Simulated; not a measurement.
# The stack of 2H-MoTe2 under 1T-HgBrI, upper layer turned by 180° between two gates

Wanted: Fermi level and gate voltage of the stack of 2H-MoTe2 under 1T-HgBrI, upper layer turned by 180° as it is charged.

Calculated with an electronic-structure code; plane-wave DFT, LDA, built-in PAW.

### Step 1. The starting structure

The cell holds 6 atoms: 2 Te, 1 Mo, 1 I, 1 Hg and 1 Br. Cell: a = 3.563 Å, b = 3.563 Å, c = 51.221 Å, α = 90.0°, β = 90.0°, γ = 120.0°. Regions: layer 1: 2H-MoTe2, 3 atoms (2 Te and 1 Mo); layer 2: 1T-HgBrI, 3 atoms (1 I, 1 Hg and 1 Br). Vacuum lies along c.

### Step 2. Relaxation

The starting cell is a guess, so the in-plane lattice and the atoms are relaxed first, with the slab cut off from its images along the normal.

The input, input.yaml:

```yaml
crystal:
  lattice:
    - [3.562957, 0.0, 0.0]
    - [-1.7814785, 3.0856112746, 0.0]
    - [0.0, 0.0, 51.2208934]
  atoms:
    - { symbol: Te, position: [0.3333333333, 0.6666666667, 0.4012034667] }
    - { symbol: Mo, position: [0.0, 0.0, 0.4380449037] }
    - { symbol: Te, position: [0.3333333333, 0.6666666667, 0.4748863406] }
    - { symbol: I, position: [0.6666666667, 0.3333333333, 0.5393131747] }
    - { symbol: Hg, position: [0.3333333333, 0.6666666667, 0.5721825744] }
    - { symbol: Br, position: [0.0, 0.0, 0.5987965333] }
  periodic: [true, true, false]
kpoints:
  mp_grid: { grid: [12, 12, 1] }
hamiltonian:
  xc: lda
scf:
  occupations: { method: fermi_dirac, width: 0.05 }
  convergence: { dr2_threshold: 1.0e-09 }
relax:
  f_tol: 0.004
  max_steps: 90
  cell: {}
output:
  write_potential: true
  write_density: true
  volumetric_format: npy
```

Launch:

```console
$ dft run input.yaml --threads 4 --pin off --max-ram 12288MiB --backend cpu --events-out ev --progress --plain --runs-dir out
```

The runs that follow: gated layer, added electrons 0, start network; gated layer, added electrons 1×10¹³ per cm², start atoms; gated layer, added electrons -1×10¹³ per cm², start atoms; gated layer, added electrons 3×10¹³ per cm², start atoms; gated layer, added electrons -3×10¹³ per cm², start atoms; gated layer, added electrons 10×10¹³ per cm²; gated layer, added electrons -10×10¹³ per cm²; the series together; relaxing the charged layer, added electrons -10×10¹³ per cm²; relaxing the charged layer, added electrons 10×10¹³ per cm²; varying the input. Settings of the main run: cutoff 420 eV, 36×36×1 k-mesh, Fermi-Dirac occupations, smearing width 0.05 eV, 2 layers, stack of 2H-MoTe2 under 1T-HgBrI, upper layer turned by 180°, gates two, alike, added electrons 0, PAW set soft 2, distance from the layer to a gate 5 Å.

Q: Predict the gate voltage at 10×10¹³ holes per cm².

Putting 10×10¹³ holes per cm² on the layer takes -3.95 V on the gates; how far the Fermi level moves against the bands is taken for single layers without spin and with an even electron count alone. Between the first holes and the first electrons the voltage runs over 1.01 V: the drop across the plates for that charge, plus the way of the Fermi level through the region of the 0.39 eV gap. The zero of the voltage lies where the smearing puts the uncharged Fermi level. Few carriers sample few k-points, so the slopes at the lowest densities depend on the mesh and on the temperature.

| Property | Result |
| --- | --- |
| gap with uncharged gates | 0.389 eV |
| gate voltage at 10×10¹³ holes per cm² | -3.95 V |
| gate voltage at 10×10¹³ electrons per cm² | +3.79 V |
| total capacitance near 6.5×10¹³ holes per cm² | 4.24 µF/cm² |

The gates are charged sheets behind model barriers, not atoms. Spin-orbit coupling is left out, which matters for the bands of elements this heavy.

Wall times in the study that this comes from, which may hold more runs than are used here (LDA, HgTe2MoIBr, 6 atoms, cutoff 420 eV), all on 4 threads of Intel Xeon Platinum 8124M at 3.00GHz (Skylake/Cascade Lake), shared host:

| run | charge | k-mesh | wall time |
| --- | --- | --- | --- |
| cell relaxation | 0 | 12×12×1 | 2.2 min |
| SCF, bands and DOS | 0 | 36×36×1 | 3.1 min |
| SCF | -0.011792 | 36×36×1 | 3.1 min |
| SCF | +0.011792 | 36×36×1 | 3.1 min |
| SCF | -0.035374 | 36×36×1 | 3.2 min |
| SCF | +0.035374 | 36×36×1 | 3 min |
| SCF, bands and DOS | -0.117914 | 36×36×1 | 3.6 min |
| SCF, bands and DOS | +0.117914 | 36×36×1 | 3.3 min |
| relaxation of atoms | +0.117914 | 18×18×1 | 2.1 min |
| relaxation of atoms | -0.117914 | 18×18×1 | 2.7 min |
| SCF (altered settings) | -0.011792 | 29×29×1 | 2.1 min |

[Logs are printed without paths, hosts, clocks, repeated set-up lines and the standing remarks that a program may print on its own settings, such as how far it seeks lower states.]

[Hosts, paths, dates, database ids (printed as entryN), source tags and the programs' standing remarks are cut or masked in the printed files.]

[Maps of the electrostatic potential energy from the program leave out the sawtooth potential of an applied field or a dipole correction, so their vacuum need not be flat; planar profiles and work functions include it.]
